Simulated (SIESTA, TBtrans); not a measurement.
# 5 atomic layers of GaAs(001), As-terminated, between Au(100) leads (relaxed at zero bias, lead layers held): electron transport, first of a series, part 3 of 4

How does the conductance change along a series of junctions, the first being 5 atomic layers of GaAs(001), As-terminated, between Au(100) leads (relaxed at zero bias, lead layers held)? The current runs along the third cell vector; the first and last atoms are layers of the leads.

SIESTA 5.4.2 and TBtrans 5.4.2; PBE, numerical atomic orbitals (DZP), PseudoDojo norm-conserving files converted to PSML; Green functions with half-infinite leads (the session's first sound run).

So far. Step 3 (One principal layer of the lead): SIESTA lists orbital radii in bohr. The longest on the lead's atoms, 6.13 bohr, is 3.24 Å, so two such orbitals overlap up to 6.49 Å; the nearest atoms of layers two apart are 10.63 Å apart. The projectors of the pseudopotentials let the Hamiltonian reach a little farther than the overlap. Step 4 (Self-consistent junction, 0 V, 31 atoms, case layers 5): This run is periodic; the leads' self-energies come in only at the next step.

**5. T(E) at 0 V, 31 atoms, case layers 5**

This step: PBE, numerical atomic orbitals (DZP), PseudoDojo norm-conserving files converted to PSML; Hamiltonian of the periodic cell between leads' self-energies (TBtrans 5.4.2).

With the Hamiltonian fixed, the transmission follows on an energy grid along the real axis; no further self-consistency is needed.

TBT.fdf reads:

```
TS.Voltage 0 eV
TBT.HS DEV.TSHS
%block TBT.k
  12 0 0 0.0
  0 12 0 0.0
  0 0 1 0.0
%endblock TBT.k
%block TBT.Contour.line
  from -1.02 eV to 1.02 eV
  delta 0.04 eV
  method mid-rule
%endblock TBT.Contour.line
TBT.T.Bulk true
TBT.DOS.Gf true
TBT.T.Eig 0
TBT.Elecs.Eta 0.0001 eV
%include DEV.fdf
```

Command:

```
$ OMP_NUM_THREADS=1 mpirun -n 4 tbtrans TBT.fdf > s0.tbt0.out
```

Output:

```text
[set-up: chosen lines alone; mixer, timer, moment and ruler lines and repeats of a warning are left out throughout]
                           *  WELCOME TO TBtrans  *
reinit: Reading from file TBT.fdf
reinit: System Label: DEV
tbt: Number of transport k-points = 74
tbt: Electronic temperature (reference)             =  300.0000 K
tbt: No applied bias
tbt:           >> Electrodes <<
tbt: >> Left
tbt:   Chemical shift                               =    0.000000 eV
tbt:   Electronic temperature                       =  300.000000 K
tbt:   Electrode self-energy imaginary Eta          =  0.1000E-03 eV
tbt: >> Right
tbt:   Chemical shift                               =    0.000000 eV
tbt:   Electronic temperature                       =  300.000000 K
tbt:   Electrode self-energy imaginary Eta          =  0.1000E-03 eV
ts:              >> TBtrans contour <<
 Left principal cell is perfect!
 Right principal cell is perfect!
Region (15): [A]-device
  [ 9 -- 23 ]
  [ 1 -- 8 ]
  [ 9 -- 14 ]
  [ 24 -- 31 ]
  [ 17 -- 23 ]
Region (3): [TRI] device region
tbt: [memory] sum of electrode and sparse: 9.970 MB
tbt: Estimated file size of DEV.TBT.nc: 8.460 MB
[...]
Currents (ensure entire Fermi function window):
Left -> Right, V [V] / I [A]:  0.00000     V /  0.00000     A
Left -> Right, V [V] / P [W]:  0.00000     V /  0.00000     W
```

Elapsed: 6.3 min, on 4 MPI ranks of Arm Neoverse V1, shared host; peak memory 0.22 GiB.

This step gave:

```
transmission at the Fermi level : 0.5232
open channels of the lead       : 1.923
conductance                     : 0.5246 G₀
conductance per area            : 2.34e14 S/m²
```

One spin. The transmission by energy, zero at the Fermi level:

```tsv
energy (eV)	transmission
-1.000	0.445
-0.920	0.459
-0.880	0.467
-0.840	0.513
-0.800	0.497
-0.720	0.499
-0.640	0.485
-0.600	0.470
-0.520	0.430
-0.440	0.410
-0.360	0.428
-0.320	0.440
-0.240	0.477
-0.160	0.512
-0.120	0.522
-0.040	0.523
0.000	0.523
0.040	0.529
0.120	0.514
0.160	0.510
0.240	0.519
0.320	0.530
0.360	0.537
0.440	0.547
0.520	0.541
0.600	0.550
0.640	0.554
0.720	0.565
0.800	0.580
0.880	0.600
0.920	0.612
1.000	0.617
```

At the mean Fermi level; k in fractions of b1, b2. Transmission by k, the first 40 of 74 rows:

```tsv
k1	k2	weight	t
-0.4167	0	0.01389	1.362
-0.3333	0	0.01389	1.184
-0.25	0	0.01389	1.121
-0.1667	0	0.01389	1.124
-0.08333	0	0.01389	0.9606
0	0	0.006944	0.9902
0.5	0	0.006944	1.532
-0.4167	0.08333	0.01389	0.7961
-0.3333	0.08333	0.01389	0.6849
-0.25	0.08333	0.01389	0.7176
-0.1667	0.08333	0.01389	0.3612
-0.08333	0.08333	0.01389	0.9035
0	0.08333	0.01389	0.9528
0.08333	0.08333	0.01389	0.9035
0.1667	0.08333	0.01389	0.3612
0.25	0.08333	0.01389	0.7176
0.3333	0.08333	0.01389	0.6849
0.4167	0.08333	0.01389	0.7961
0.5	0.08333	0.01389	0.8731
-0.4167	0.1667	0.01389	0.7755
-0.3333	0.1667	0.01389	0.532
-0.25	0.1667	0.01389	0.4474
-0.1667	0.1667	0.01389	0.3361
-0.08333	0.1667	0.01389	0.3284
0	0.1667	0.01389	1.109
0.08333	0.1667	0.01389	0.3284
0.1667	0.1667	0.01389	0.3361
0.25	0.1667	0.01389	0.4474
0.3333	0.1667	0.01389	0.532
0.4167	0.1667	0.01389	0.7755
0.5	0.1667	0.01389	0.873
-0.4167	0.25	0.01389	0.02256
-0.3333	0.25	0.01389	0.01875
-0.25	0.25	0.01389	4.21e-4
-0.1667	0.25	0.01389	0.4226
-0.08333	0.25	0.01389	0.7055
0	0.25	0.01389	1.147
0.08333	0.25	0.01389	0.7055
0.1667	0.25	0.01389	0.4226
0.25	0.25	0.01389	4.21e-4
```

Mulliken DOS an atom, one spin over height of the atomic layer and energy from the Fermi level.

Ten even steps from '_' (0.084 states/eV) to '@' (0.310 states/eV), each cell a mean:
```
::..::......::..::::
::..::......::..::::
::......__........::
::..::______::....::
::..::______::....::
::..::______::....::
::::++......++::::::
==++@@::..::@@==----
--==**......**--::::
..--**......**--....
::--++__..__++::..::
::--++__..__++--::--
::--++______++--::::
::--++______++----::
::--**__..__**--::::
::--**__..__**--::::
::::==______==::::::
..::==__..__==::....
..::==______==::....
--==**__..__**==::::
--==**__..__**==::::
--==++__..__++==----
```
Columns: height of the atomic layer (Å) from 9.32 to 24.5 (not evenly spaced); rows upwards: energy from the Fermi level (eV) from -1 to 1.

One spin. Table of open channels of the lead by energy, zero at the Fermi level:

```tsv
energy (eV)	open channels of the lead
-1.000	1.62
-0.920	1.62
-0.880	1.56
-0.800	1.62
-0.720	1.67
-0.640	1.70
-0.600	1.70
-0.520	1.76
-0.440	1.78
-0.360	1.78
-0.320	1.76
-0.240	1.81
-0.160	1.81
-0.120	1.87
-0.040	1.92
0.000	1.92
0.040	1.92
0.120	1.87
0.160	1.92
0.240	1.92
0.320	1.98
0.360	1.98
0.440	1.98
0.520	1.92
0.600	1.98
0.640	1.98
0.720	2.01
0.800	2.06
0.880	2.06
0.920	2.06
1.000	2.15
```

One spin; device region. Density of states, device against energy, zero at the Fermi level; read off at these points:

```tsv
energy (eV)	density of states, device (states/eV)
-1.000	2.53
-0.920	2.25
-0.840	2.89
-0.800	2.38
-0.720	2.02
-0.600	2.01
-0.520	2.02
-0.440	2.24
-0.360	2.39
-0.320	2.24
-0.280	2.36
-0.240	2.26
-0.160	2.15
-0.040	2.23
0.000	2.26
0.040	2.15
0.160	2.31
0.240	2.13
0.280	3.24
0.320	2.79
0.440	2.02
0.520	1.86
0.600	1.84
0.720	1.81
0.800	1.84
0.920	1.90
1.000	1.92
```

The conductance is 0.525 G0. By hand: With G0 = 2e²/h = 77.48 µS, G = 0.525 × 77.48 µS = 40.6 µS, a resistance of 24.6 kΩ a cell. Per area that is a resistance of 0.00428 Ω µm², or 3.11 fΩ m² once the contact resistance of the lead's 1.916 channels (thermal mean) is taken off.

**6. The junction at zero bias, 35 atoms, case layers 9**

This step: PBE, numerical atomic orbitals (DZP), PseudoDojo norm-conserving files converted to PSML; periodic run of the junction (SIESTA 5.4.2).

System of this step: 9 atomic layers of GaAs(001), As-terminated, between Au(100) leads as built, then relaxed. The cell holds 35 atoms: 26 Au, 5 As and 4 Ga. Its edges and angles: a = 4.170 Å, b = 4.170 Å, c = 39.461 Å, α = 90.0°, β = 90.0°, γ = 90.0°. Regions: left electrode layer, 8 atoms (8 Au); scattering region, 19 atoms (10 Au, 5 As and 4 Ga); right electrode layer, 8 atoms (8 Au). The structure's axis is c.

Changed here: layers 9.

DEV.fdf reads:

```
SystemLabel DEV
NumberOfAtoms 35
NumberOfSpecies 3
%block ChemicalSpeciesLabel
  1 79 Au
  2 33 As
  3 31 Ga
%endblock ChemicalSpeciesLabel
LatticeConstant 1.0 Ang
%block LatticeVectors
  4.170000 0.000000 0.000000
  0.000000 4.170000 0.000000
  0.000000 0.000000 39.460954
%endblock LatticeVectors
AtomicCoordinatesFormat Ang
%block AtomicCoordinatesAndAtomicSpecies
  0.000000 0.000000 1.042500 1
  2.085000 2.085000 1.042500 1
  2.085000 0.000000 3.127500 1
  0.000000 2.085000 3.127500 1
  0.000000 0.000000 5.212500 1
  2.085000 2.085000 5.212500 1
  2.085000 0.000000 7.297500 1
  0.000000 2.085000 7.297500 1
  0.000000 -0.000000 9.319359 1
  2.085000 2.085000 9.303708 1
  2.085000 -0.000000 11.220775 1
  -0.000000 2.085000 11.551683 1
  -0.000000 0.000000 13.155107 2
  2.085000 -0.000000 14.565353 3
  2.085000 2.085000 15.925980 2
  -0.000000 2.085000 17.313645 3
  -0.000000 -0.000000 18.687834 2
  2.085000 -0.000000 20.061949 3
  2.085000 2.085000 21.449888 2
  0.000000 2.085000 22.810246 3
  0.000000 -0.000000 24.221053 2
  2.085000 0.000000 25.826756 1
  -0.000000 2.085000 26.158774 1
  -0.000000 -0.000000 28.072697 1
  2.085000 2.085000 28.089930 1
  2.085000 0.000000 30.125282 1
  0.000000 2.085000 30.132365 1
  0.000000 0.000000 32.163454 1
  2.085000 2.085000 32.163454 1
  2.085000 0.000000 34.248454 1
  0.000000 2.085000 34.248454 1
  0.000000 0.000000 36.333454 1
  2.085000 2.085000 36.333454 1
  2.085000 0.000000 38.418454 1
  0.000000 2.085000 38.418454 1
%endblock AtomicCoordinatesAndAtomicSpecies
XC.Functional GGA
XC.Authors PBE
PAO.BasisSize DZP
PAO.EnergyShift 0.01 Ry
PAO.SplitNorm 0.15
Mesh.Cutoff 300 Ry
ElectronicTemperature 300 K
Spin non-polarized
MaxSCFIterations 200
SCF.MustConverge true
SCF.DM.Tolerance 0.0001
SCF.H.Tolerance 0.001 eV
SCF.Mixer.Method Pulay
SCF.Mixer.Weight 0.05
SCF.Mixer.History 10
WriteMullikenPop 1
%block kgrid.MonkhorstPack
  6 0 0 0.0
  0 6 0 0.0
  0 0 2 0.0
%endblock kgrid.MonkhorstPack
%block TS.Elecs
  Left
  Right
%endblock TS.Elecs
%block TS.Elec.Left
  HS ELEC.TSHS
  DM-init bulk
  chemical-potential Left
  semi-inf-direction -A3
  electrode-position 1
  bulk true
  Eta 0.0001 eV
  Out-of-core true
  tbt.Out-of-core false
%endblock TS.Elec.Left
%block TS.Elec.Right
  HS ELEC.TSHS
  DM-init bulk
  chemical-potential Right
  semi-inf-direction +A3
  electrode-position end -1
  bulk true
  Eta 0.0001 eV
  Out-of-core true
  tbt.Out-of-core false
%endblock TS.Elec.Right
%block TS.ChemPots
  Left
  Right
%endblock TS.ChemPots
%block TS.ChemPot.Left
  mu V/2
  contour.eq
    begin
      C-Left
      T-Left
    end
%endblock TS.ChemPot.Left
%block TS.Contour.C-Left
  part circle
  from -130.0 eV + V/2 to -10 kT + V/2
  points 40
  method g-legendre
%endblock TS.Contour.C-Left
%block TS.Contour.T-Left
  part tail
  from prev to inf
  points 10
  method g-fermi
%endblock TS.Contour.T-Left
%block TS.ChemPot.Right
  mu -V/2
  contour.eq
    begin
      C-Right
      T-Right
    end
%endblock TS.ChemPot.Right
%block TS.Contour.C-Right
  part circle
  from -130.0 eV - V/2 to -10 kT - V/2
  points 40
  method g-legendre
%endblock TS.Contour.C-Right
%block TS.Contour.T-Right
  part tail
  from prev to inf
  points 10
  method g-fermi
%endblock TS.Contour.T-Right
TS.Elecs.Neglect.Principal true
TS.Contours.Eq.Pole 2.5 eV
%block TS.Contours.nEq
  neq
%endblock TS.Contours.nEq
%block TS.Contour.nEq.neq
  part line
  from -|V|/2 - 5 kT to |V|/2 + 5 kT
  delta 0.02 eV
  method mid-rule
%endblock TS.Contour.nEq.neq
Diag.ParallelOverK true
SaveElectrostaticPotential true
DM.UseSaveDM true
SolutionMethod diagon
TS.HS.Save true
```

Command:

```
$ OMP_NUM_THREADS=1 mpirun -n 4 siesta DEV.fdf > s1.scf0.out
```

Output:

```text
[...]
initatomlists: Number of atoms, orbitals, and projectors:     35   656   812
siesta: k-grid: Number of k-points = 46
Attempting to read DM from file... Failed...
InitMesh: MESH = 48 x 48 x 432 = 995328
[...]
iscf     Eharris(eV)        E_KS(eV)     FreeEng(eV)     dDmax    Ef(eV) dHmax(eV)
[...]
scf:   26  -127564.428435  -127564.428433  -127564.448924  0.000078 -2.204822  0.003811
   scf:   27  -127564.428441  -127564.428437  -127564.448928  0.000302 -2.205100  0.001583
   scf:   28  -127564.428440  -127564.428439  -127564.448928  0.000125 -2.205240  0.000843
   scf:   29  -127564.428439  -127564.428439  -127564.448928  0.000049 -2.205285  0.000673
[...]
SCF Convergence by DM+H criterion
max |DM_out - DM_in|         :     0.0000486682
max |H_out - H_in|      (eV) :     0.0006726669
SCF cycle converged after 29 iterations
siesta:         Total = -127564.428439
siesta:         Fermi =      -2.205285
Job completed
```

It took 7.1 min on 4 MPI ranks; peak memory 1.5 GiB.

Numbers from this step:

```yaml
free_energy: -127564.4489 eV
fermi_energy: -2.205 eV
orbitals: 656
lead_step: -0.02745 eV
```

Counted from each run's Fermi level, the end layer's on-site energies lie 0.027 eV from those of the bulk electrode, a small step on average.

**7. Transmission at zero bias, 35 atoms, case layers 9**

This step: PBE, numerical atomic orbitals (DZP), PseudoDojo norm-conserving files converted to PSML; Hamiltonian of the periodic cell between leads' self-energies (TBtrans 5.4.2).

TBT.fdf is that of step 5.

Command:

```
$ OMP_NUM_THREADS=1 mpirun -n 4 tbtrans TBT.fdf > s1.tbt0.out
```

Output:

```text
[set-up: chosen lines alone; mixer, timer, moment and ruler lines and repeats of a warning are left out throughout]
                           *  WELCOME TO TBtrans  *
reinit: Reading from file TBT.fdf
reinit: System Label: DEV
tbt: Number of transport k-points = 74
tbt: Electronic temperature (reference)             =  300.0000 K
tbt: No applied bias
tbt:           >> Electrodes <<
tbt: >> Left
tbt:   Chemical shift                               =    0.000000 eV
tbt:   Electronic temperature                       =  300.000000 K
[...]
tbt:   Electronic temperature                       =  300.000000 K
tbt:   Electrode self-energy imaginary Eta          =  0.1000E-03 eV
ts:              >> TBtrans contour <<
 Left principal cell is perfect!
 Right principal cell is perfect!
Region (19): [A]-device
  [ 9 -- 27 ]
  [ 1 -- 8 ]
  [ 9 -- 14 ]
  [ 28 -- 35 ]
  [ 21 -- 27 ]
Region (4): [TRI] device region
tbt: [memory] sum of electrode and sparse: 11.593 MB
tbt: Estimated file size of DEV.TBT.nc: 9.497 MB
[...]
Currents (ensure entire Fermi function window):
Left -> Right, V [V] / I [A]:  0.00000     V /  0.00000     A
Left -> Right, V [V] / P [W]:  0.00000     V /  0.00000     W
```

The job ended after 6.3 min (4 MPI ranks; peak memory 0.23 GiB).

One spin. Table of transmission by energy, zero at the Fermi level:

```tsv
energy (eV)	transmission
-1.000	0.150
-0.920	0.152
-0.880	0.152
-0.800	0.141
-0.720	0.117
-0.600	0.0761
-0.520	0.0699
-0.440	0.0766
-0.320	0.0852
-0.240	0.103
-0.160	0.115
-0.040	0.130
0.000	0.143
0.040	0.151
0.160	0.137
0.240	0.175
0.320	0.166
0.440	0.189
0.520	0.183
0.600	0.188
0.720	0.205
0.800	0.218
0.920	0.238
1.000	0.259
```

The conductance is 0.140 G0, 0.27 times that of the case layers 5. Per area that is a resistance of 0.0160 Ω µm², or 14.9 fΩ m² once the contact resistance of the lead's 1.916 channels (thermal mean) is taken off.

**8. T(E) at 0 V, 39 atoms, case layers 13**

System of this step: 13 atomic layers of GaAs(001), As-terminated, between Au(100) leads as built, then relaxed. The cell holds 39 atoms: 26 Au, 7 As and 6 Ga. Its edges and angles: a = 4.170 Å, b = 4.170 Å, c = 45.078 Å, α = 90.0°, β = 90.0°, γ = 90.0°. Regions: left electrode layer, 8 atoms (8 Au); scattering region, 23 atoms (10 Au, 7 As and 6 Ga); right electrode layer, 8 atoms (8 Au). The structure's axis is c.

Changed here: layers 13. The self-consistent run for this step, of the same form as before, is left out; it ended after 28 cycles.

TBT.fdf is that of step 7.

Command:

```
$ OMP_NUM_THREADS=1 mpirun -n 4 tbtrans TBT.fdf > s2.tbt0.out
```

Output:

```text
[set-up: chosen lines alone; mixer, timer, moment and ruler lines and repeats of a warning are left out throughout]
                           *  WELCOME TO TBtrans  *
reinit: Reading from file TBT.fdf
reinit: System Label: DEV
tbt: Number of transport k-points = 74
tbt: Electronic temperature (reference)             =  300.0000 K
tbt: No applied bias
tbt:           >> Electrodes <<
tbt: >> Left
tbt:   Chemical shift                               =    0.000000 eV
tbt:   Electronic temperature                       =  300.000000 K
[...]
tbt:   Electronic temperature                       =  300.000000 K
tbt:   Electrode self-energy imaginary Eta          =  0.1000E-03 eV
ts:              >> TBtrans contour <<
 Left principal cell is perfect!
 Right principal cell is perfect!
Region (23): [A]-device
  [ 9 -- 31 ]
  [ 1 -- 8 ]
  [ 9 -- 14 ]
  [ 32 -- 39 ]
  [ 25 -- 31 ]
Region (5): [TRI] device region
tbt: [memory] sum of electrode and sparse: 13.216 MB
tbt: Estimated file size of DEV.TBT.nc: 10.534 MB
[...]
Currents (ensure entire Fermi function window):
Left -> Right, V [V] / I [A]:  0.00000     V /  0.00000     A
Left -> Right, V [V] / P [W]:  0.00000     V /  0.00000     W
```

Run time: 6.4 min. Hardware: 4 MPI ranks; peak memory 0.24 GiB.

One spin. The transmission by energy, zero at the Fermi level:

```tsv
energy (eV)	transmission
-1.000	0.119
-0.920	0.128
-0.880	0.110
-0.800	0.0568
-0.720	0.0484
-0.640	0.0267
-0.600	0.0278
-0.520	0.0294
-0.440	0.0273
-0.360	0.0299
-0.320	0.0311
-0.240	0.0460
-0.160	0.0555
-0.120	0.0471
-0.080	0.0593
-0.040	0.0392
0.000	0.0356
0.040	0.0458
0.120	0.0472
0.160	0.0522
0.240	0.0662
0.320	0.0773
0.360	0.0745
0.400	0.0998
0.440	0.0762
0.520	0.0769
0.600	0.0852
0.640	0.0924
0.720	0.113
0.800	0.132
0.880	0.153
0.920	0.165
1.000	0.197
```

The conductance is 0.0417 G0, 0.079 times that of the case layers 5. That is a thermal mean; T at the Fermi level itself gives 0.0356 G0, and T(E) is not smooth near it. Per area that is a resistance of 0.0538 Ω µm².

**9. Transmission at zero bias, 43 atoms, case layers 17**

System of this step: 17 atomic layers of GaAs(001), As-terminated, between Au(100) leads as built, then relaxed. The cell holds 43 atoms: 26 Au, 9 As and 8 Ga. Its edges and angles: a = 4.170 Å, b = 4.170 Å, c = 50.696 Å, α = 90.0°, β = 90.0°, γ = 90.0°. Regions: left electrode layer, 8 atoms (8 Au); scattering region, 27 atoms (10 Au, 9 As and 8 Ga); right electrode layer, 8 atoms (8 Au). The structure's axis is c.

Changed here: layers 17. The self-consistent run for this step, of the same form as before, is left out; it ended after 30 cycles.

TBT.fdf is that of step 8.

Command:

```
$ OMP_NUM_THREADS=1 mpirun -n 4 tbtrans TBT.fdf > s3.tbt0.out
```

Output:

```text
[set-up: chosen lines alone; mixer, timer, moment and ruler lines and repeats of a warning are left out throughout]
                           *  WELCOME TO TBtrans  *
reinit: Reading from file TBT.fdf
reinit: System Label: DEV
tbt: Number of transport k-points = 74
tbt: Electronic temperature (reference)             =  300.0000 K
tbt: No applied bias
tbt:           >> Electrodes <<
tbt: >> Left
tbt:   Chemical shift                               =    0.000000 eV
tbt:   Electronic temperature                       =  300.000000 K
[...]
tbt:   Electronic temperature                       =  300.000000 K
tbt:   Electrode self-energy imaginary Eta          =  0.1000E-03 eV
ts:              >> TBtrans contour <<
 Left principal cell is perfect!
 Right principal cell is perfect!
Region (27): [A]-device
  [ 9 -- 35 ]
  [ 1 -- 8 ]
  [ 9 -- 14 ]
  [ 36 -- 43 ]
  [ 29 -- 35 ]
Region (5): [TRI] device region
tbt: [memory] sum of electrode and sparse: 14.847 MB
tbt: Estimated file size of DEV.TBT.nc: 11.571 MB
[...]
Currents (ensure entire Fermi function window):
Left -> Right, V [V] / I [A]:  0.00000     V /  0.00000     A
Left -> Right, V [V] / P [W]:  0.00000     V /  0.00000     W
```

It took 6.6 min on 4 MPI ranks; peak memory 0.25 GiB.

(Part 3 of 4 ends here.)

[Logs are printed without paths, hosts, clocks, repeated set-up lines and the standing remarks that a program may print on its own settings, such as how far it seeks lower states.]

[Hosts, paths, dates, database ids (printed as entryN), source tags and the programs' standing remarks are cut or masked in the printed files.]

[The hand estimate by Mott's formula is printed only where it lies within 25 % of the full integral.]
